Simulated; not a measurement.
# What other settings do to the phonons of (ZnS)2(CuCl)2 [001] superlattice, started as zinc blende

Aim: a phonon run on (ZnS)2(CuCl)2 [001] superlattice, started as zinc blende at the usual settings, then tests of other inputs against it.

Method: DFT PBE, scalar-relativistic, plane waves, PAW.

The structure was built from a prototype and need not be the compound's stable phase.

## 1. Starting point

Symmetry: Pmm2, No. 25, orthorhombic system. Conventional cell: a = 3.875 Å, b = 3.970 Å, c = 10.790 Å, α = 90.00°, β = 90.00°, γ = 90.00°. Nearest to Cl lie 4 Cu at 2.22 to 2.67 Å. Nearest to Cl lie 2 Zn at 2.47 Å and 2 Cu at 2.56 Å. Nearest to Cu lie 2 S at 2.19 Å and 2 Cl at 2.67 Å. Nearest to Cu lie 4 Cl at 2.22 to 2.56 Å. S has 4 Zn at 2.28 to 2.46 Å nearest. Nearest to S lie 2 Cu at 2.19 Å and 2 Zn at 2.31 Å. Farther neighbours and most contacts between anions are not listed.

## 2. Zone-centre response

The cell comes from relaxations at this level that are not shown. The zone centre is the only wavevector solved here; it holds the modes that light can see, as far as symmetry allows. No field response is asked.

Input file input.yaml:

```yaml
crystal:
  lattice:
    - [2.740269472, 2.740269472, 0.0]
    - [-2.8073758959, 2.8073758959, 0.0]
    - [0.0, 0.0, 10.7903493853]
  atoms:
    - { symbol: Cl, position: [0.5, 0.0, 0.6345600081] }
    - { symbol: Cl, position: [1.0, 0.5, 0.8824385806] }
    - { symbol: Cu, position: [0.0, 0.0, 0.4646634973] }
    - { symbol: Cu, position: [0.5, 0.5, 0.7274862276] }
    - { symbol: S, position: [0.5, 0.0, 0.1296820992] }
    - { symbol: S, position: [1.0, 0.5, 0.3794364046] }
    - { symbol: Zn, position: [0.0, 0.0, 0.0180536918] }
    - { symbol: Zn, position: [0.5, 0.5, 0.2636794908] }
kpoints:
  mp_grid: { grid: [8, 8, 4] }
hamiltonian:
  xc: pbe
scf:
  occupations: { method: fixed }
output:
  eigenvalues: true
phonons:
  method: dfpt
```

Run with:

```bash
> dft run input.yaml --threads 8 --pin off --max-ram 14336MiB --backend cpu --events-out ev --progress --plain --runs-dir out
```

Numbers of over 12 decimals in the logs are rounded to 6 here.

The program printed:

```text
zone centre: on kpoints.mp_grid the ground state, and the responses unless they are solved on pairs of k-points, stand on 102 of the mesh's 256 k-points, reduced under 2 symmetry operations, with k and −k counted as one. Each operation leaves every solved displacement unchanged or reverses it
Engine: dft, aarch64-unknown-linux-gnu
Pseudopotentials: kind: paw
Pseudopotential: Cl, paw, valence charge 7, recommended cutoff 420 eV (normal), Cl.paw
Pseudopotential: Cu, paw, valence charge 19, recommended cutoff 420 eV (normal), Cu.paw
Pseudopotential: S, paw, valence charge 6, recommended cutoff 420 eV (normal), S.paw
Pseudopotential: Zn, paw, valence charge 12, recommended cutoff 420 eV (normal), Zn.paw
Functional definition: PBE
  parameter kappa = 0.804
  parameter beta = 0.066725
  exchange = pbe_x(kappa = kappa, mu = beta*pi^2/3)
  correlation = pbe_c(beta = beta)
Crystal: 8 atoms, lattice volume = 166.020 Å³
Basis set: ecut = 420 eV, 3293 PW (Γ), exchange–correlation on 54×54×150 points (8 copies of the dense FFT grid, shifted against one another)
Bands: 53, of which v1, the nominal top of the filled ones, is band 44 counted from 1 (43 counted from 0)
Symmetry: 4 space group operations
k-points: 102 of 256 (irreducible under 2 space group operations, time reversal used)
Non-local potential: Cl, projectors of the file, l = 0: 2, l = 1: 2, l = 2: 2
Non-local potential: Cu, projectors of the file, l = 0: 3, l = 1: 2, l = 2: 3, l = 3: 1
Non-local potential: S, projectors of the file, l = 0: 2, l = 1: 2, l = 2: 2
Non-local potential: Zn, projectors of the file, l = 0: 2, l = 1: 2, l = 2: 3, l = 3: 1
PAW form: soft (Blöchl's): semilocal exchange-correlation on the pseudo side does not see the compensation charge
PAW one-centre angular grid: Cl, 110 points (default); XC on 64 Gauss nodes
PAW one-centre angular grid: Cu, 590 points (default); XC on 64 Gauss nodes
PAW one-centre angular grid: S, 110 points (default); XC on 64 Gauss nodes
PAW one-centre angular grid: Zn, 590 points (default); XC on 64 Gauss nodes
Initial density: superposition of atomic densities (neutral atoms: chi_scale 0, normalization atom), corrected by the library's trained network
Initial wavefunctions: pseudopotential atomic-orbital guess
Functional: x = pbe(κ = 0.804, μ = 0.219515), c = pbe(β = 0.066725)
SCF iter   1: F=—  HF=-23856.177822 eV  |F-HF|=—  |Δ(HF+E_count)|=         —  Δρ=2.52e-3  dr2=3.47e-2  ethr=1.77e-3  ⟨swp⟩=4.9  Hψ=17645  notcnv=0  defer=658
preconditioner: auto → Resta (q_TF=auto, 2.454 Å⁻¹)  ε∞=7.3  [insulator: Δε(μ)=0.531 eV  Ē_g=9.762 eV  n_scr=48 (ndim 8)  ℏωp=24.5 eV  f_vac=0.092  ε∞_Penn≈7.3]
SCF iter   2: F=—  HF=-23856.174237 eV  |F-HF|=—  |Δ(HF+E_count)|=   3.59e-3  Δρ=1.91e-3  dr2=9.39e-3  ethr=3.95e-5  ⟨swp⟩=2.0  Hψ=9286  notcnv=0  defer=713
SCF iter   3: F=—  HF=-23856.173383 eV  |F-HF|=—  |Δ(HF+E_count)|=   8.54e-4  Δρ=1.99e-3  dr2=7.81e-3  ethr=1.07e-5  ⟨swp⟩=2.0  Hψ=9712  notcnv=0  defer=714
SCF iter   4: F=—  HF=-23856.171823 eV  |F-HF|=—  |Δ(HF+E_count)|=   1.56e-3  Δρ=4.75e-4  dr2=6.76e-4  ethr=8.87e-6  ⟨swp⟩=2.0  Hψ=6822  notcnv=0  defer=714
SCF iter   5: F=—  HF=-23856.171783 eV  |F-HF|=—  |Δ(HF+E_count)|=   3.92e-5  Δρ=4.74e-4  dr2=2.44e-4  ethr=7.68e-7  ⟨swp⟩=2.0  Hψ=8657  notcnv=0  defer=714
SCF iter   6: F=—  HF=-23856.171739 eV  |F-HF|=—  |Δ(HF+E_count)|=   4.43e-5  Δρ=2.11e-4  dr2=5.38e-5  ethr=2.78e-7  ⟨swp⟩=2.0  Hψ=10238  notcnv=0  defer=549
SCF iter   7: F=—  HF=-23856.171736 eV  |F-HF|=—  |Δ(HF+E_count)|=   3.17e-6  Δρ=6.26e-5  dr2=7.38e-6  ethr=6.11e-8  ⟨swp⟩=2.0  Hψ=9591  notcnv=0  defer=318
SCF iter   8: F=—  HF=-23856.171743 eV  |F-HF|=—  |Δ(HF+E_count)|=   6.63e-6  Δρ=5.07e-5  dr2=3.09e-6  ethr=8.39e-9  ⟨swp⟩=2.0  Hψ=8443  notcnv=0  defer=301
SCF iter   9: F=—  HF=-23856.171744 eV  |F-HF|=—  |Δ(HF+E_count)|=   1.81e-6  Δρ=1.75e-5  dr2=4.76e-7  ethr=3.51e-9  ⟨swp⟩=2.0  Hψ=8378  notcnv=0  defer=302
SCF iter  10: F=—  HF=-23856.171745 eV  |F-HF|=—  |Δ(HF+E_count)|=   2.57e-7  Δρ=6.34e-6  dr2=6.29e-8  ethr=5.41e-10  ⟨swp⟩=2.0  Hψ=7862  notcnv=0  defer=302
SCF iter  11: F=—  HF=-23856.171745 eV  |F-HF|=—  |Δ(HF+E_count)|=   5.18e-8  Δρ=4.35e-6  dr2=2.43e-8  ethr=7.14e-11  ⟨swp⟩=2.0  Hψ=8376  notcnv=0  defer=302
SCF iter  12: F=—  HF=-23856.171745 eV  |F-HF|=—  |Δ(HF+E_count)|=  8.26e-10  Δρ=3.80e-6  dr2=1.68e-8  ethr=2.76e-11  ⟨swp⟩=2.0  Hψ=8376  notcnv=0  defer=303
SCF iter  13: F=—  HF=-23856.171745 eV  |F-HF|=—  |Δ(HF+E_count)|=   1.14e-9  Δρ=7.68e-7  dr2=1.15e-9  ethr=1.91e-11  ⟨swp⟩=2.0  Hψ=9077  notcnv=0  defer=303
SCF iter  14: F=—  HF=-23856.171745 eV  |F-HF|=—  |Δ(HF+E_count)|=  7.20e-10  Δρ=9.40e-7  dr2=1.16e-9  ethr=1.31e-12  ⟨swp⟩=2.0  Hψ=9498  notcnv=0  defer=303
SCF iter  15: F=—  HF=-23856.171745 eV  |F-HF|=—  |Δ(HF+E_count)|=  4.77e-10  Δρ=9.22e-7  dr2=8.90e-10  ethr=1.31e-12  ⟨swp⟩=2.0  Hψ=9457  notcnv=0  defer=303
SCF iter  16: F=-23856.171745 eV  HF=-23856.171745 eV  |F-HF|=1.09e-11  |Δ(HF+E_count)|=  1.09e-10  Δρ=1.88e-7  dr2=5.40e-11  ethr=1.00e-12  ⟨swp⟩=12.1  Hψ=36223  notcnv=0
SCF 1 converged in 16 iterations: F = -23856.171745 eV  dr2 = 5.40e-11
  greatest PAW one-centre occupation: 1.000 electrons in one spin orbital (limit 2), on the Cu atom at site 3 (counted from 0), in its partial waves of l = 0
DFPT response loops at Γ: preconditioner auto → Resta (q_TF=auto, 2.454 Å⁻¹)  ε∞=11.4 (no band partly filled); β = 1.00, the filter's whole step (`scf.mixing.beta` (0.50) is not read by the response loops at its default; to damp them type it under 1.00, their step now; it binds the ground state too); Broyden in place of MSR1
SCF converged after 16 iterations
Free energy (F): -23856.171745 eV
Harris-Foulkes:  -23856.171745 eV  (|F-HF|=1.09e-11)
Internal energy: -23856.171745 eV  (E = F + TS)
E sigma→0 (E₀):  -23856.171745 eV
Fermi energy:    6.730947 eV
--- Per-component energies (eV) ---
  E_band       = -1081.627776
  E_kinetic    = 1397.973593
  E_local      = -16813.880507  (includes V_loc(G=0)·N_el)
  E_nonlocal   = 2152.147511
  E_hartree    = 7339.247833
  E_xc         = -855.975719
  E_vxc        = -746.003929  (∫ρ·V_xc dr)
  E_paw        = -9527.602867  (= ΣΔE_a)
  E_vpaw       = -1750.359474  (= ΣTr[D̂ρ^β])
  E_aug_tail   = 0.000019  (compensation charges beyond the density's cutoff)
  E_ewald      = -7548.081607
  E_smearing   = -0.000000  (= −TS)
  E_closure    = -0.000000  (closes the sum)
  Σ components = -23856.171745   (vs F -23856.171745, Δ=0.00e0)
--- Band table (eV; the first three rows and the last of 102) ---
  k-point 0: bands = [... 40 lower, 6.0172, 6.0309, 6.2825, 6.7244, 7.1924, 8.9848, 9.0658, 9.6669, ... 5 higher]
  k-point 1: bands = [... 40 lower, 6.0143, 6.0277, 6.1673, 6.7126, 7.4477, 8.8172, 9.0721, 9.5461, ... 5 higher]
  k-point 2: bands = [... 40 lower, 5.9959, 6.0385, 6.0520, 6.7005, 7.7720, 8.5271, 9.0865, 9.4847, ... 5 higher]
  k-point 101: bands = [... 40 lower, 5.4644, 5.5255, 5.6785, 5.8109, 9.2235, 9.5449, 9.5601, 10.3780, ... 5 higher]
--- Phonons (Γ-DFPT): 16 representative perturbations + reference, on 102 of 256 k-points (Σ response iterations 59) ---
  k mesh reduced under 2 symmetry operations, with k and −k counted as one. Each operation leaves every solved displacement unchanged or reverses it
  ASR residual: 1.744e-4 → 0.000e0 eV/Å²; symmetrization residual: 4.472e-6 eV/Å²
  ASR residual per site (eV/Å²): 1.42e-5 3.11e-6 8.77e-5 1.74e-4 6.15e-5 7.47e-5 2.75e-5 4.90e-5
  Γ frequencies (cm⁻¹): -46.27 -28.91 0.00 0.00 0.00 48.29 55.74 66.18 75.64 78.93 81.53 92.09 113.79 141.22 150.15 158.25 217.44 220.60 284.11 298.26 301.23 318.95 347.38 374.95
  non-analytic LO–TO correction: not included (Born effective charges unavailable; polar crystals: no LO–TO splitting at Γ)
```

Elapsed: 3.8 min, on 8 threads of Arm Neoverse V2, shared host; peak memory 3.2 GiB; 29 min of CPU time.

This run has no spin polarisation, although Cu can carry a moment.

Numbers from this step:

```yaml
gap_on_the_k_mesh: 0.4614 eV
volume_per_atom: 20.75 Å³
sum_rule_residual_before_enforcement: 1.74e-4 eV/Å²
point_group: mm2
highest_optical_mode_at_the_zone_centre_no_lo_to_term: 374.9 cm⁻¹
lowest_optical_zone_centre_mode: -46.27 cm⁻¹
```

Without the LO-TO term. Patterns of degenerate modes are one choice out of their space. The modes at Γ (shares of kinetic energy by element, %) (negative means imaginary):

```tsv
mode	frequency (cm⁻¹)	symmetry	Cl %	Cu %	S %	Zn %
1	-46.3	B1	21	71	3	6
2	-28.9	B1	13	86	0	0
3	0.0	acoustic	18	32	16	33
4	0.0	acoustic	18	32	16	33
5	0.0	acoustic	18	32	16	33
6	48.3	B2	22	54	4	20
7	55.7	B2	6	12	6	76
8	66.2	B2	1	40	20	39
9	75.6	B1	45	8	12	35
10	78.9	A1	8	75	6	12
11	81.5	B1	15	2	20	63
12	92.1	A1	24	51	7	19
13	113.8	B1	88	0	2	10
14	141.2	B2	74	2	5	20
15	150.2	A1	36	25	2	37
16	158.2	A1	35	12	9	44
17	217.4	B2	9	1	78	12
18	220.6	A1	75	2	3	20
19	284.1	A1	3	1	73	23
20	298.3	A1	1	2	84	13
21	301.2	B2	69	30	0	0
22	318.9	B1	0	0	72	28
23	347.4	B1	0	0	75	25
24	374.9	B2	0	29	71	0
```

Displacements in mode 1 (-46.3 cm⁻¹), the largest set to 1:
```
Cl1 -0.57 -0.57  0.00
Cl2 -0.46 -0.46  0.00
Cu3  0.18  0.18  0.00
Cu4  1.00  1.00  0.00
S5  -0.22 -0.22  0.00
S6  -0.18 -0.18  0.00
Zn7 -0.22 -0.22  0.00
Zn8 -0.17 -0.17  0.00
```

Displacements in mode 16 (158.2 cm⁻¹), the largest set to 1:
```
Cl1  0.00  0.00  1.00
Cl2  0.00  0.00  0.03
Cu3  0.00  0.00 -0.33
Cu4  0.00  0.00 -0.30
S5   0.00  0.00 -0.08
S6   0.00  0.00  0.54
Zn7  0.00  0.00 -0.66
Zn8  0.00  0.00  0.49
```

Before it was imposed, the acoustic sum rule was missed by 1.7e-4 eV/Å². Small misses are needed for a sound result but don't prove that mesh and cutoff are converged. The lowest optical mode is imaginary, 46.3i cm⁻¹, so the energy falls along it.

## 3. Test: Fermi-Dirac smearing 1 eV

The change under test: Fermi-Dirac smearing 1 eV. Smearing changes how the states near the Fermi level or the gap screen a displacement. Against the base run the input also has a 2×2×1 q mesh and a cap on SCF iterations.

Edit input.yaml of step 2 so:

```diff
@@ -19,3 +19,4 @@
 scf:
-  occupations: { method: fixed }
+  occupations: { method: fermi_dirac, width: 1.0 }
+  max_iter: 60
 output:
@@ -24 +25,10 @@
   method: dfpt
+  qmesh: [2, 2, 1]
+  temperatures: { t_max: 1000, t_step: 50 }
+  qpath:
+    path:
+      - [[0.0, 0.0, 0.0], [0.5, 0.0, 0.0], [0.5, 0.5, 0.0], [0.0, 0.5, 0.0], [0.0, 0.0, 0.0], [0.0, 0.0, 0.5], [0.5, 0.0, 0.5], [0.5, 0.5, 0.5], [0.0, 0.5, 0.5], [0.0, 0.0, 0.5]]
+      - [[0.5, 0.0, 0.0], [0.5, 0.0, 0.5]]
+      - [[0.0, 0.5, 0.0], [0.0, 0.5, 0.5]]
+      - [[0.5, 0.5, 0.0], [0.5, 0.5, 0.5]]
+    npoints: 10
```

The program printed:

```text
band count auto-derived: 81 (N_el = 88.0; filled up to band 44; 53 by the electrons, moments and atoms)
Engine: dft, aarch64-unknown-linux-gnu
Pseudopotentials: kind: paw
Pseudopotential: Cl, paw, valence charge 7, recommended cutoff 420 eV (normal), Cl.paw
Pseudopotential: Cu, paw, valence charge 19, recommended cutoff 420 eV (normal), Cu.paw
Pseudopotential: S, paw, valence charge 6, recommended cutoff 420 eV (normal), S.paw
Pseudopotential: Zn, paw, valence charge 12, recommended cutoff 420 eV (normal), Zn.paw
Functional definition: PBE
  parameter kappa = 0.804
  parameter beta = 0.066725
  exchange = pbe_x(kappa = kappa, mu = beta*pi^2/3)
  correlation = pbe_c(beta = beta)
Crystal: 8 atoms, lattice volume = 166.020 Å³
Basis set: ecut = 420 eV, 3293 PW (Γ), exchange–correlation on 54×54×150 points (8 copies of the dense FFT grid, shifted against one another)
Bands: 81, of which v1, the nominal top of the filled ones, is band 44 counted from 1 (43 counted from 0)
Symmetry: 4 space group operations
k-points: 75 of 256 (time reversal used)
Non-local potential: Cl, projectors of the file, l = 0: 2, l = 1: 2, l = 2: 2
Non-local potential: Cu, projectors of the file, l = 0: 3, l = 1: 2, l = 2: 3, l = 3: 1
Non-local potential: S, projectors of the file, l = 0: 2, l = 1: 2, l = 2: 2
Non-local potential: Zn, projectors of the file, l = 0: 2, l = 1: 2, l = 2: 3, l = 3: 1
PAW form: soft (Blöchl's): semilocal exchange-correlation on the pseudo side does not see the compensation charge
PAW one-centre angular grid: Cl, 110 points (default); XC on 64 Gauss nodes
PAW one-centre angular grid: Cu, 590 points (default); XC on 64 Gauss nodes
PAW one-centre angular grid: S, 110 points (default); XC on 64 Gauss nodes
PAW one-centre angular grid: Zn, 590 points (default); XC on 64 Gauss nodes
Initial density: superposition of atomic densities (neutral atoms: chi_scale 0, normalization atom), corrected by the library's trained network
Initial wavefunctions: pseudopotential atomic-orbital guess
Functional: x = pbe(κ = 0.804, μ = 0.219515), c = pbe(β = 0.066725)
SCF iter   1: F=—  HF=-23859.941671 eV  |F-HF|=—  |Δ(HF+E_count)|=         —  Δρ=6.91e-2  dr2=1.13e1  ethr=1.77e-3  ⟨swp⟩=7.6  Hψ=28810  notcnv=0
preconditioner: auto → LDOS  [metal: Δε(μ)=0.184 eV  Ē_g=15.415 eV  σ=1.000 eV  W_gap=0.05  n_scr=48 (ndim 8)  ℏωp=24.5 eV  f_vac=0.092  D(μ)=2.94/eV (n_scr^D=18)  β→1.0]
SCF iter   2: F=—  HF=-23859.101452 eV  |F-HF|=—  |Δ(HF+E_count)|=   8.40e-1  Δρ=2.34e-2  dr2=5.89e-1  ethr=1.77e-3  ⟨swp⟩=2.0  Hψ=10237  notcnv=0
SCF iter   3: F=—  HF=-23859.139614 eV  |F-HF|=—  |Δ(HF+E_count)|=   3.82e-2  Δρ=2.78e-2  dr2=9.73e-1  ethr=6.69e-4  ⟨swp⟩=2.0  Hψ=10302  notcnv=0
SCF iter   4: F=—  HF=-23859.008296 eV  |F-HF|=—  |Δ(HF+E_count)|=   1.31e-1  Δρ=2.90e-3  dr2=1.64e-2  ethr=6.69e-4  ⟨swp⟩=2.0  Hψ=6914  notcnv=0
SCF iter   5: F=—  HF=-23859.016880 eV  |F-HF|=—  |Δ(HF+E_count)|=   8.58e-3  Δρ=1.49e-3  dr2=1.94e-3  ethr=1.86e-5  ⟨swp⟩=2.1  Hψ=7998  notcnv=0
SCF iter   6: F=—  HF=-23859.017931 eV  |F-HF|=—  |Δ(HF+E_count)|=   1.05e-3  Δρ=1.03e-3  dr2=1.28e-3  ethr=2.21e-6  ⟨swp⟩=2.0  Hψ=9233  notcnv=0
SCF iter   7: F=—  HF=-23859.017892 eV  |F-HF|=—  |Δ(HF+E_count)|=   3.94e-5  Δρ=3.83e-4  dr2=2.18e-4  ethr=1.45e-6  ⟨swp⟩=1.0  Hψ=6075  notcnv=0
SCF iter   8: F=—  HF=-23859.017888 eV  |F-HF|=—  |Δ(HF+E_count)|=   4.15e-6  Δρ=7.61e-5  dr2=1.00e-5  ethr=2.47e-7  ⟨swp⟩=1.0  Hψ=6075  notcnv=0
SCF iter   9: F=—  HF=-23859.017891 eV  |F-HF|=—  |Δ(HF+E_count)|=   3.30e-6  Δρ=2.54e-5  dr2=9.77e-7  ethr=1.14e-8  ⟨swp⟩=2.0  Hψ=6750  notcnv=0
SCF iter  10: F=—  HF=-23859.017893 eV  |F-HF|=—  |Δ(HF+E_count)|=   2.26e-6  Δρ=9.41e-6  dr2=9.49e-8  ethr=1.11e-9  ⟨swp⟩=2.4  Hψ=8764  notcnv=0
SCF iter  11: F=—  HF=-23859.017893 eV  |F-HF|=—  |Δ(HF+E_count)|=   1.01e-7  Δρ=3.99e-6  dr2=2.27e-8  ethr=1.08e-10  ⟨swp⟩=2.5  Hψ=8948  notcnv=0
SCF iter  12: F=—  HF=-23859.017894 eV  |F-HF|=—  |Δ(HF+E_count)|=   1.07e-8  Δρ=7.35e-7  dr2=8.05e-10  ethr=2.59e-11  ⟨swp⟩=2.2  Hψ=8392  notcnv=0
SCF iter  13: F=—  HF=-23859.017894 eV  |F-HF|=—  |Δ(HF+E_count)|=  1.20e-10  Δρ=1.99e-7  dr2=3.99e-11  ethr=1.00e-12  ⟨swp⟩=2.4  Hψ=9666  notcnv=0
SCF iter  14: F=-23859.017894 eV  HF=-23859.017894 eV  |F-HF|=3.64e-12  |Δ(HF+E_count)|=  5.09e-11  Δρ=7.07e-8  dr2=4.14e-12  ethr=1.00e-12  ⟨swp⟩=6.1  Hψ=22283  notcnv=0
SCF 1 converged in 14 iterations: F = -23859.017894 eV  dr2 = 4.14e-12
[...]
NSCF: frozen V_eff on 75 k-points
NSCF: frozen V_eff on 102 k-points
DFPT response loops at q = (0, 0, 0) (fractional): preconditioner auto → Kerker (q_TF=auto, 2.454 Å⁻¹) (partly filled bands, converged f_vac=0.068); β = 1.00, the filter's whole step (`scf.mixing.beta` (0.50) is not read by the response loops under this deck's `scf.mixing.preconditioner`; to damp them name `kerker` or `kerker_dos`, under which they read `scf.mixing.beta`, and type it under 1.00, their step now; both keys bind the ground state too); Broyden in place of MSR1
```

Run time: 5.3 min. Hardware: 8 threads; peak memory 3.3 GiB.

The run was cut off at the time limit after its SCF cycle had converged; no result of it is taken.

The program's message: “Warning: RAYON”

The fault put into the input: a smearing of electronvolts.

## 4. What came out

```json
{
  "highest optical mode at the zone centre (no LO-TO term), base": "375 cm⁻¹",
  "lowest optical zone-centre mode, base": "-46.3 cm⁻¹"
}
```

**Reading.** With Fermi-Dirac smearing 1 eV the run was stopped at its time limit after 316 s, which says nothing on the setting. The base run itself has imaginary modes: it ran to its end, but the structure is not a minimum. The starting cell was built on a prototype and not taken from a measurement, so the phase need not exist. These are harmonic frequencies at zero temperature: anharmonic shifts, linewidths and thermal expansion are left out.

[Logs are printed without paths, hosts, clocks, repeated set-up lines and the standing remarks that a program may print on its own settings, such as how far it seeks lower states.]

[Hosts, paths, dates, database ids (printed as entryN), source tags and the programs' standing remarks are cut or masked in the printed files.]
